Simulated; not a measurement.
# B on Pb(110): change of the work function, part 2 of 5

How does B on the hollow site change the work function of Pb(110) as the layer fills?

Plane-wave DFT, PBE, built-in PAW (the session's first sound run).

So far, work function, upper face (eV): step 2 (the clean slab) 3.70.

### 3. Adsorbate added, k-mesh 2×3×1, coverage 0.111 ML

System of this step: BPb45 (B/Pb(110)). The cell holds 46 atoms: 45 Pb and 1 B. Its edges and angles: a = 14.850 Å, b = 10.501 Å, c = 25.438 Å, α = 90.0°, β = 90.0°, γ = 90.0°. Vacuum lies along c.

The clean slab as it ended is repeated in the plane and the adsorbate is set on one face; the cell's size fixes the coverage, and the k-mesh shrinks with it to keep the sampling density about even. Adsorbate and upper layers relax, since the dipole depends on the height.

The input, input.yaml:

```yaml
crystal:
  lattice:
    - [14.85, 0.0, 0.0]
    - [0.0, 10.5005357007, 0.0]
    - [0.0, 0.0, 25.4378077473]
  atoms:
    - { symbol: Pb, position: [0.0, 0.0, 0.3538040734] }
    - { symbol: Pb, position: [0.1666666667, 0.1666666667, 0.4226028199] }
    - { symbol: Pb, position: [0.0, 0.0, 0.4915830427] }
    - { symbol: Pb, position: [0.1666666667, 0.1666666667, 0.5653156921] }
    - { symbol: Pb, position: [0.0, 0.0, 0.6265401447] }
    - { symbol: Pb, position: [0.0, 0.3333333333, 0.3538040734] }
    - { symbol: Pb, position: [0.1666666667, 0.5, 0.4226028199] }
    - { symbol: Pb, position: [0.0, 0.3333333333, 0.4915830427] }
    - { symbol: Pb, position: [0.1666666667, 0.5, 0.5653156921] }
    - { symbol: Pb, position: [0.0, 0.3333333333, 0.6265401447] }
    - { symbol: Pb, position: [0.0, 0.6666666667, 0.3538040734] }
    - { symbol: Pb, position: [0.1666666667, 0.8333333333, 0.4226028199] }
    - { symbol: Pb, position: [0.0, 0.6666666667, 0.4915830427] }
    - { symbol: Pb, position: [0.1666666667, 0.8333333333, 0.5653156921] }
    - { symbol: Pb, position: [0.0, 0.6666666667, 0.6265401447] }
    - { symbol: Pb, position: [0.3333333333, 0.0, 0.3538040734] }
    - { symbol: Pb, position: [0.5, 0.1666666667, 0.4226028199] }
    - { symbol: Pb, position: [0.3333333333, 0.0, 0.4915830427] }
    - { symbol: Pb, position: [0.5, 0.1666666667, 0.5653156921] }
    - { symbol: Pb, position: [0.3333333333, 0.0, 0.6265401447] }
    - { symbol: Pb, position: [0.3333333333, 0.3333333333, 0.3538040734] }
    - { symbol: Pb, position: [0.5, 0.5, 0.4226028199] }
    - { symbol: Pb, position: [0.3333333333, 0.3333333333, 0.4915830427] }
    - { symbol: Pb, position: [0.5, 0.5, 0.5653156921] }
    - { symbol: Pb, position: [0.3333333333, 0.3333333333, 0.6265401447] }
    - { symbol: Pb, position: [0.3333333333, 0.6666666667, 0.3538040734] }
    - { symbol: Pb, position: [0.5, 0.8333333333, 0.4226028199] }
    - { symbol: Pb, position: [0.3333333333, 0.6666666667, 0.4915830427] }
    - { symbol: Pb, position: [0.5, 0.8333333333, 0.5653156921] }
    - { symbol: Pb, position: [0.3333333333, 0.6666666667, 0.6265401447] }
    - { symbol: Pb, position: [0.6666666667, 0.0, 0.3538040734] }
    - { symbol: Pb, position: [0.8333333333, 0.1666666667, 0.4226028199] }
    - { symbol: Pb, position: [0.6666666667, 0.0, 0.4915830427] }
    - { symbol: Pb, position: [0.8333333333, 0.1666666667, 0.5653156921] }
    - { symbol: Pb, position: [0.6666666667, 0.0, 0.6265401447] }
    - { symbol: Pb, position: [0.6666666667, 0.3333333333, 0.3538040734] }
    - { symbol: Pb, position: [0.8333333333, 0.5, 0.4226028199] }
    - { symbol: Pb, position: [0.6666666667, 0.3333333333, 0.4915830427] }
    - { symbol: Pb, position: [0.8333333333, 0.5, 0.5653156921] }
    - { symbol: Pb, position: [0.6666666667, 0.3333333333, 0.6265401447] }
    - { symbol: Pb, position: [0.6666666667, 0.6666666667, 0.3538040734] }
    - { symbol: Pb, position: [0.8333333333, 0.8333333333, 0.4226028199] }
    - { symbol: Pb, position: [0.6666666667, 0.6666666667, 0.4915830427] }
    - { symbol: Pb, position: [0.8333333333, 0.8333333333, 0.5653156921] }
    - { symbol: Pb, position: [0.6666666667, 0.6666666667, 0.6265401447] }
    - { symbol: B, position: [0.1666666667, 0.1666666667, 0.6461959266] }
kpoints:
  mp_grid: { grid: [2, 3, 1] }
hamiltonian:
  xc: pbe
scf:
  occupations: { method: fermi_dirac, width: 0.1 }
  convergence: { dr2_threshold: 1.0e-08 }
efield:
  axis: 3
  dipole_correction: true
  ramp_position: 0.97
  ramp_width: 0.06
relax:
  f_tol: 0.02
  max_steps: 60
  constraints:
    - { sites: [0, 1, 5, 6, 10, 11, 15, 16, 20, 21, 25, 26, 30, 31, 35, 36, 40, 41] }
output:
  bader: true
  write_potential: true
  write_density: true
  volumetric_format: npy
```

Run with:

```bash
$ dft run input.yaml --threads 4 --pin off --max-ram 12288MiB --backend cpu --events-out ev --progress --plain --runs-dir out
```

Numbers of over 12 decimals in the logs are rounded to 6 here.

Log:

```text
[...]
Crystal: 46 atoms, lattice volume = 3966.593 Å³
Basis set: ecut = 420 eV, 77583 PW (Γ), exchange–correlation on 200×144×360 points (8 copies of the dense FFT grid, shifted against one another)
Bands: 380, of which v1, the nominal top of the filled ones, is band 317 counted from 1 (316 counted from 0)
Symmetry: 4 space group operations
[...]
k-points: 4 of 6
[...]
SCF iter   1: F=—  HF=-535933.586640 eV  |F-HF|=—  |Δ(HF+E_count)|=         —  Δρ=1.06e-3  dr2=2.89e-1  ethr=1.77e-3  p=-0.154 e·Å  D=-7.04e-3 V/Å  ΔV_dip=0.18 eV  dr2_dipole=3.53e-2  V_vac-E_F(+/−)=3.77/3.59 eV  ⟨swp⟩=9.0  Hψ=7075  notcnv=0  defer=6
[...]
SCF iter   9: F=-535933.590680 eV  HF=-535933.590680 eV  |F-HF|=2.33e-9  |Δ(HF+E_count)|=   2.61e-8  Δρ=1.37e-7  dr2=1.41e-9  ethr=1.58e-12  p=-0.170 e·Å  D=-7.76e-3 V/Å  ΔV_dip=0.20 eV  dr2_dipole=2.96e-12  V_vac-E_F(+/−)=3.85/3.65 eV  ⟨swp⟩=11.0  Hψ=10183  notcnv=0
SCF 1 converged in 9 iterations: F = -535933.590680 eV  dr2 = 1.41e-9
[...]
relax step   1: F+E_penalty+E_count = -535933.59067984 eV  Δ(F+E_penalty+E_count) = +0.000e0 eV  max|allowed force component| = 4.145e0 eV/Å  Δτ_max = 0.0000 Å  (9 SCF iters, accepted)
[...]
SCF iter   8: F=-535934.295007 eV  HF=-535934.295007 eV  |F-HF|=2.37e-8  |Δ(HF+E_count)|=   6.65e-8  Δρ=3.06e-7  dr2=6.81e-9  ethr=1.58e-12  p=-0.151 e·Å  D=-6.88e-3 V/Å  ΔV_dip=0.18 eV  dr2_dipole=1.18e-11  V_vac-E_F(+/−)=3.83/3.65 eV  ⟨swp⟩=11.0  Hψ=11468  notcnv=0
SCF 2 converged in 8 iterations: F = -535934.295007 eV  dr2 = 6.81e-9
relax step   2: F+E_penalty+E_count = -535934.29500700 eV  Δ(F+E_penalty+E_count) = -7.043e-1 eV  max|allowed force component| = 1.437e0 eV/Å  Δτ_max = 0.1945 Å  (8 SCF iters, accepted)
SCF iter   1: F=—  HF=-535934.740344 eV  |F-HF|=—  |Δ(HF+E_count)|=         —  Δρ=1.39e-3  dr2=1.87e-1  ethr=6.36e-4  p=-0.151 e·Å  D=-6.88e-3 V/Å  ΔV_dip=0.18 eV  dr2_dipole=6.51e-4  V_vac-E_F(+/−)=3.82/3.65 eV  ⟨swp⟩=6.8  Hψ=5027  notcnv=0  defer=15
[...]
SCF iter   8: F=-535934.714271 eV  HF=-535934.714271 eV  |F-HF|=5.10e-8  |Δ(HF+E_count)|=   3.97e-8  Δρ=3.29e-7  dr2=5.19e-9  ethr=1.58e-12  p=-0.121 e·Å  D=-5.52e-3 V/Å  ΔV_dip=0.14 eV  dr2_dipole=8.44e-13  V_vac-E_F(+/−)=3.79/3.65 eV  ⟨swp⟩=11.0  Hψ=11435  notcnv=0
SCF 3 converged in 8 iterations: F = -535934.714271 eV  dr2 = 5.19e-9
[...]
relax step   3: F+E_penalty+E_count = -535934.71427132 eV  Δ(F+E_penalty+E_count) = -4.193e-1 eV  max|allowed force component| = 9.363e-1 eV/Å  Δτ_max = 0.2000 Å  (8 SCF iters, accepted)
[...]
relax step   4: F+E_penalty+E_count = -535934.98557527 eV  Δ(F+E_penalty+E_count) = -2.713e-1 eV  max|allowed force component| = 2.191e-1 eV/Å  Δτ_max = 0.1949 Å  (8 SCF iters, accepted)
[...]
relax step   5: F+E_penalty+E_count = -535935.07610315 eV  Δ(F+E_penalty+E_count) = -9.053e-2 eV  max|allowed force component| = 2.236e-1 eV/Å  Δτ_max = 0.1930 Å  (9 SCF iters, accepted)
[...]
relax step   6: F+E_penalty+E_count = -535935.13056505 eV  Δ(F+E_penalty+E_count) = -5.446e-2 eV  max|allowed force component| = 1.047e-1 eV/Å  Δτ_max = 0.1891 Å  (8 SCF iters, accepted)
[...]
relax step   7: F+E_penalty+E_count = -535935.13738663 eV  Δ(F+E_penalty+E_count) = -6.822e-3 eV  max|allowed force component| = 9.547e-2 eV/Å  Δτ_max = 0.1303 Å  (8 SCF iters, accepted)
SCF iter   1: F=—  HF=-535935.143337 eV  |F-HF|=—  |Δ(HF+E_count)|=         —  Δρ=1.90e-4  dr2=4.94e-3  ethr=9.02e-6  p=-0.074 e·Å  D=-3.37e-3 V/Å  ΔV_dip=0.09 eV  dr2_dipole=4.64e-4  V_vac-E_F(+/−)=3.74/3.65 eV  ⟨swp⟩=3.8  Hψ=3633  notcnv=0  defer=29
[...]
SCF iter   7: F=-535935.141976 eV  HF=-535935.141976 eV  |F-HF|=5.12e-9  |Δ(HF+E_count)|=   3.10e-8  Δρ=2.01e-7  dr2=2.80e-9  ethr=1.58e-12  p=-0.074 e·Å  D=-3.39e-3 V/Å  ΔV_dip=0.09 eV  dr2_dipole=4.64e-11  V_vac-E_F(+/−)=3.74/3.65 eV  ⟨swp⟩=9.5  Hψ=10086  notcnv=0
SCF 8 converged in 7 iterations: F = -535935.141976 eV  dr2 = 2.80e-9
relax step   8: F+E_penalty+E_count = -535935.14197568 eV  Δ(F+E_penalty+E_count) = -4.589e-3 eV  max|allowed force component| = 1.499e-2 eV/Å  Δτ_max = 0.0202 Å  (7 SCF iters, accepted)
NSCF: frozen V_eff on 4 k-points
[...]
SCF converged after 7 iterations
Free energy (F): -535935.141976 eV
[...]
Internal energy: -535934.231973 eV  (E = F + TS)
E sigma→0 (E₀):  -535934.686974 eV
Entropy (-TS):   -0.910003 eV (-19.783 meV/atom)
Fermi energy:    1.378807 eV
Dipole field:    D = -0.003392 V/Å  (p = -0.074365 e·Å, saw-weighted, corrected)
Work function:   Φ+ = 3.7398 eV   Φ− = 3.6535 eV
[...]
--- Forces (eV/Å), atoms counted from 1 ---
  atom   1  Pb     0.04576267    -0.03197557     0.26079532
  atom   2  Pb    -0.00000000     0.00000000    -0.49944039
  atom   3  Pb    -0.00343806    -0.00184392     0.00361497
  atom   4  Pb    -0.00000000     0.00000000    -0.00318832
  atom   5  Pb    -0.01499375    -0.00760987     0.00475213
  atom   6  Pb     0.04576267     0.03197557     0.26079532
  atom   7  Pb    -0.00000000    -0.06657536    -0.24965198
  atom   8  Pb    -0.00343806     0.00184392     0.00361497
  atom   9  Pb    -0.00000000     0.00443887    -0.01072219
  atom  10  Pb    -0.01499375     0.00760987     0.00475213
  atom  11  Pb     0.03464998     0.00000000     0.15818905
  atom  12  Pb    -0.00000000     0.06657536    -0.24965198
  atom  13  Pb    -0.00000883     0.00000000    -0.00020694
  atom  14  Pb    -0.00000000    -0.00443887    -0.01072219
  atom  15  Pb    -0.00092886     0.00000000    -0.00103838
  atom  16  Pb    -0.04576267    -0.03197557     0.26079532
  atom  17  Pb     0.02647432     0.00000000    -0.17357613
  atom  18  Pb     0.00343806    -0.00184392     0.00361497
  atom  19  Pb     0.00328382     0.00000000    -0.00704494
  atom  20  Pb     0.01499375    -0.00760987     0.00475213
  atom  21  Pb    -0.04576267     0.03197557     0.26079532
  atom  22  Pb     0.08974214    -0.00781883    -0.23800638
  atom  23  Pb     0.00343806     0.00184392     0.00361497
  atom  24  Pb    -0.00091633    -0.00423081    -0.00016525
  atom  25  Pb     0.01499375     0.00760987     0.00475213
  atom  26  Pb    -0.03464998     0.00000000     0.15818905
  atom  27  Pb     0.08974214     0.00781883    -0.23800638
  atom  28  Pb     0.00000883     0.00000000    -0.00020694
  atom  29  Pb    -0.00091633     0.00423081    -0.00016525
  atom  30  Pb     0.00092886     0.00000000    -0.00103838
  atom  31  Pb     0.00000000    -0.01923654     0.31389520
  atom  32  Pb    -0.02647432     0.00000000    -0.17357613
  atom  33  Pb     0.00000000     0.00078851     0.00100909
  atom  34  Pb    -0.00328382     0.00000000    -0.00704494
  atom  35  Pb    -0.00000000    -0.00342025    -0.00175860
  atom  36  Pb     0.00000000     0.01923654     0.31389520
  atom  37  Pb    -0.08974214    -0.00781883    -0.23800638
  atom  38  Pb     0.00000000    -0.00078851     0.00100909
  atom  39  Pb     0.00091633    -0.00423081    -0.00016525
  atom  40  Pb    -0.00000000     0.00342025    -0.00175860
  atom  41  Pb     0.00000000     0.00000000     0.30166655
  atom  42  Pb    -0.08974214     0.00781883    -0.23800638
  atom  43  Pb     0.00000000     0.00000000     0.00387164
  atom  44  Pb     0.00091633     0.00423081    -0.00016525
  atom  45  Pb     0.00000000     0.00000000     0.00000481
  atom  46  B      0.00000000     0.00000000     0.01494885
  max |Σ_I F_I| component: 1.46e-5 eV/Å
--- Band table (eV) ---
  k-point 0: bands = [... 313 lower, 0.9369, 1.0752, 1.0953, 1.1154, 1.1962, 1.3918, 1.4241, 1.4579, ... 59 higher]
  k-point 1: bands = [... 313 lower, 1.2524, 1.2874, 1.3834, 1.3919, 1.5874, 1.6006, 1.7088, 1.8176, ... 59 higher]
  k-point 2: bands = [... 313 lower, 1.2227, 1.2291, 1.2524, 1.3359, 1.3904, 1.4590, 1.4796, 1.5406, ... 59 higher]
  k-point 3: bands = [... 313 lower, 1.1679, 1.2798, 1.3603, 1.5027, 1.5762, 1.6657, 1.6686, 1.7479, ... 59 higher]
--- Relaxed structure (8 steps of the walk, 8 accepted, 0 SCFs on fresh bases) ---
  F+E_penalty+E_count = -535935.14197568 eV   max|allowed force component| = 1.499e-2 eV/Å
  atoms:
    - { symbol: Pb, position: [1.666665959832375e-11, 1.666665959832375e-11, 0.353804] }
    - { symbol: Pb, position: [0.166667, 0.166667, 0.422603] }
    - { symbol: Pb, position: [-0.00444256, -0.000359443, 0.491966] }
    - { symbol: Pb, position: [0.166667, 0.166667, 0.556370] }
    - { symbol: Pb, position: [0.042300, 0.010042, 0.647798] }
    - { symbol: Pb, position: [1.666665959832375e-11, 0.333333, 0.353804] }
    - { symbol: Pb, position: [0.166667, 0.500000, 0.422603] }
    - { symbol: Pb, position: [-0.00444256, 0.333693, 0.491966] }
    - { symbol: Pb, position: [0.166667, 0.502423, 0.562135] }
    - { symbol: Pb, position: [0.042300, 0.323291, 0.647798] }
    - { symbol: Pb, position: [1.666665959832375e-11, 0.666667, 0.353804] }
    - { symbol: Pb, position: [0.166667, 0.833333, 0.422603] }
    - { symbol: Pb, position: [-0.00408183, 0.666667, 0.492015] }
    - { symbol: Pb, position: [0.166667, 0.830910, 0.562135] }
    - { symbol: Pb, position: [0.0042971, 0.666667, 0.624474] }
    - { symbol: Pb, position: [0.333333, 1.666665959832375e-11, 0.353804] }
    - { symbol: Pb, position: [0.500000, 0.166667, 0.422603] }
    - { symbol: Pb, position: [0.337776, -0.000359443, 0.491966] }
    - { symbol: Pb, position: [0.490263, 0.166667, 0.572279] }
    - { symbol: Pb, position: [0.291033, 0.010042, 0.647798] }
    - { symbol: Pb, position: [0.333333, 0.333333, 0.353804] }
    - { symbol: Pb, position: [0.500000, 0.500000, 0.422603] }
    - { symbol: Pb, position: [0.337776, 0.333693, 0.491966] }
    - { symbol: Pb, position: [0.501335, 0.498438, 0.564967] }
    - { symbol: Pb, position: [0.291033, 0.323291, 0.647798] }
    - { symbol: Pb, position: [0.333333, 0.666667, 0.353804] }
    - { symbol: Pb, position: [0.500000, 0.833333, 0.422603] }
    - { symbol: Pb, position: [0.337415, 0.666667, 0.492015] }
    - { symbol: Pb, position: [0.501335, 0.834895, 0.564967] }
    - { symbol: Pb, position: [0.329036, 0.666667, 0.624474] }
    - { symbol: Pb, position: [0.666667, 1.666665959832375e-11, 0.353804] }
    - { symbol: Pb, position: [0.833333, 0.166667, 0.422603] }
    - { symbol: Pb, position: [0.666667, 0.00290452, 0.494727] }
    - { symbol: Pb, position: [0.843070, 0.166667, 0.572279] }
    - { symbol: Pb, position: [0.666667, 0.00473469, 0.627558] }
    - { symbol: Pb, position: [0.666667, 0.333333, 0.353804] }
    - { symbol: Pb, position: [0.833333, 0.500000, 0.422603] }
    - { symbol: Pb, position: [0.666667, 0.330429, 0.494727] }
    - { symbol: Pb, position: [0.831999, 0.498438, 0.564967] }
    - { symbol: Pb, position: [0.666667, 0.328599, 0.627558] }
    - { symbol: Pb, position: [0.666667, 0.666667, 0.353804] }
    - { symbol: Pb, position: [0.833333, 0.833333, 0.422603] }
    - { symbol: Pb, position: [0.666667, 0.666667, 0.494617] }
    - { symbol: Pb, position: [0.831999, 0.834895, 0.564967] }
    - { symbol: Pb, position: [0.666667, 0.666667, 0.627106] }
    - { symbol: B, position: [0.166667, 0.166667, 0.661441] }
--- Bader charges: 46 sites ---
  site symbol  charge [e]  shift [e]
     0     Pb      0.0182     0.0000
     1     Pb     -0.0213     0.0000
     2     Pb      0.0380     0.0000
     3     Pb      0.0003     0.0000
     4     Pb      0.1780     0.0000
     5     Pb      0.0182     0.0000
     6     Pb     -0.0392     0.0000
     7     Pb      0.0380     0.0000
     8     Pb     -0.0640     0.0000
     9     Pb      0.1780     0.0000
    10     Pb      0.0353     0.0000
    11     Pb     -0.0392     0.0000
    12     Pb      0.0145     0.0000
    13     Pb     -0.0640     0.0000
    14     Pb      0.0469     0.0000
    15     Pb      0.0182     0.0000
    16     Pb     -0.0494     0.0000
    17     Pb      0.0380     0.0000
    18     Pb      0.0020     0.0000
    19     Pb      0.1780     0.0000
    20     Pb      0.0182     0.0000
    21     Pb     -0.0509     0.0000
    22     Pb      0.0380     0.0000
    23     Pb     -0.0104     0.0000
    24     Pb      0.1780     0.0000
    25     Pb      0.0353     0.0000
    26     Pb     -0.0508     0.0000
    27     Pb      0.0145     0.0000
    28     Pb     -0.0104     0.0000
    29     Pb      0.0469     0.0000
    30     Pb      0.0433     0.0000
    31     Pb     -0.0494     0.0000
    32     Pb      0.0022     0.0000
    33     Pb      0.0020     0.0000
    34     Pb     -0.0058     0.0000
    35     Pb      0.0433     0.0000
    36     Pb     -0.0508     0.0000
    37     Pb      0.0022     0.0000
    38     Pb     -0.0104     0.0000
    39     Pb     -0.0058     0.0000
    40     Pb      0.0682     0.0000
    41     Pb     -0.0509     0.0000
    42     Pb     -0.0032     0.0000
    43     Pb     -0.0104     0.0000
    44     Pb      0.0208     0.0000
    45      B     -0.7287     0.0000
  estimated error of the sums over rays = 4.3e-4 e
```

It took 45 min on 4 threads of Arm Neoverse V1, shared host; peak memory 8.6 GiB; 3 h of CPU time.

Step by step:

| step | energy less that of the first step (eV) | largest force component (eV/Å) |
| --- | --- | --- |
| 1 | 0.0000 | 4.1446 |
| 2 | -0.7043 | 1.4367 |
| 3 | -1.1236 | 0.9363 |
| 4 | -1.3949 | 0.2191 |
| 5 | -1.4854 | 0.2236 |
| 6 | -1.5399 | 0.1047 |
| 7 | -1.5467 | 0.0955 |
| 8 | -1.5513 | 0.0150 |

The run keeps the 4 symmetry operations that it works with, so distortions that break them were not tested.

The atoms that moved most (Å):

| atom | dx | dy | dz | length |
| --- | --- | --- | --- | --- |
| Pb25 | -0.628 | -0.105 | 0.541 | 0.836 |
| Pb20 | -0.628 | 0.105 | 0.541 | 0.836 |
| Pb10 | 0.628 | -0.105 | 0.541 | 0.836 |
| Pb5 | 0.628 | 0.105 | 0.541 | 0.836 |
| B46 | 0.000 | 0.000 | 0.388 | 0.388 |
| Pb19 | -0.145 | 0.000 | 0.177 | 0.229 |
| Pb34 | 0.145 | 0.000 | 0.177 | 0.229 |
| Pb4 | 0.000 | 0.000 | -0.228 | 0.228 |

Numbers from this step:

* energy at zero smearing: -535934.6870 eV
* work function, upper face: 3.740 eV
* work function, lower face: 3.654 eV
* dipole along the normal: -0.07436 e·Å
* step between the vacuum levels: 0.08630 eV

Running mean over 1.75 Å of the planar mean; the ramp of the sawtooth is left out. Table of electron's electrostatic potential energy less the Fermi level by z:

| z (Å) | electron's electrostatic potential energy less the Fermi level (eV) |
| --- | --- |
| 3 | 3.65 |
| 4 | 3.65 |
| 5 | 3.65 |
| 6 | 3.61 |
| 7 | 3.20 |
| 8 | -0.323 |
| 9 | -4.77 |
| 10 | -5.44 |
| 11 | -5.34 |
| 12 | -5.32 |
| 13 | -5.15 |
| 14 | -5.11 |
| 15 | -5.25 |
| 16 | -4.74 |
| 17 | -1.45 |
| 18 | 2.76 |
| 19 | 3.66 |
| 20 | 3.73 |
| 21 | 3.74 |
| 22 | 3.74 |

The relaxation took 8 steps and lowered the energy by 1.6 eV; the largest force on the free atoms ends at 0.015 eV/Å.

The covered face has 3.74 eV, +0.04 eV against the clean one; the bare back face has moved by -0.02 eV, a measure of how thin the slab is.

(Part 2 of 5 ends here.)

[Logs are printed without paths, hosts, clocks, repeated set-up lines and the standing remarks that a program may print on its own settings, such as how far it seeks lower states.]

[Hosts, paths, dates, database ids (printed as entryN), source tags and the programs' standing remarks are cut or masked in the printed files.]

[Maps of the electrostatic potential energy from the program leave out the sawtooth potential of an applied field or a dipole correction, so their vacuum need not be flat; planar profiles and work functions include it.]
